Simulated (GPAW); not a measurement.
Computed results, one entry a study.

## Screening of a field by Cl/Ru(0001)

The cell holds 5 atoms: 4 Ru and 1 Cl. Its edges and angles: a = 2.700 Å, b = 2.700 Å, c = 26.501 Å, α = 90.0°, β = 90.0°, γ = 60.0°. Vacuum lies along c.

| Property | Result |
| --- | --- |
| method | GPAW, PAW setups; slab in vacuum (and 2 further levels or steps) |
| program | GPAW 26.7.0 |
| settings of one run | mode pw, cutoff 400 eV, PBE, k mesh (13, 13), fermi-dirac smearing, smearing width 0.1 eV, nbands 160, dipole on, probe 6.8 Å |
| cost | 10 runs, 1.6 h in all on 1 thread of Arm Neoverse V1, shared host (the runs of this entry) |
| notes | This run has no spin polarisation, although Ru can carry a moment. The in-plane lattice was kept as typed, which isn’t the functional’s own and leaves some strain; spin-orbit coupling and temperature are left out. |
| work function, upper and lower face | 4.824 and 5.011 eV |
| dipole along the normal | 0.00645 e Å |
| induced dipole per field | 0.393 e Å per V/Å |
| out-of-plane polarisability per area, α/(ε0 A) | 11.3 Å |

The field induces 0.393 e Å per V/Å, a polarisable thickness α/(ε0 A) of 11.3 Å beside 8.43 Å between the outermost nuclei. A perfect conductor would give the distance between its two image planes; a dielectric of thickness t gives t(1 - 1/ε). The two faces differ by 0.19 eV, the step that the slab's dipole makes (e p/(ε0 A) gives 0.18 eV), so the dipole layer is needed.

[Hosts, paths, dates, database ids (printed as entryN), source tags and the programs' standing remarks are cut or masked in the printed files.]
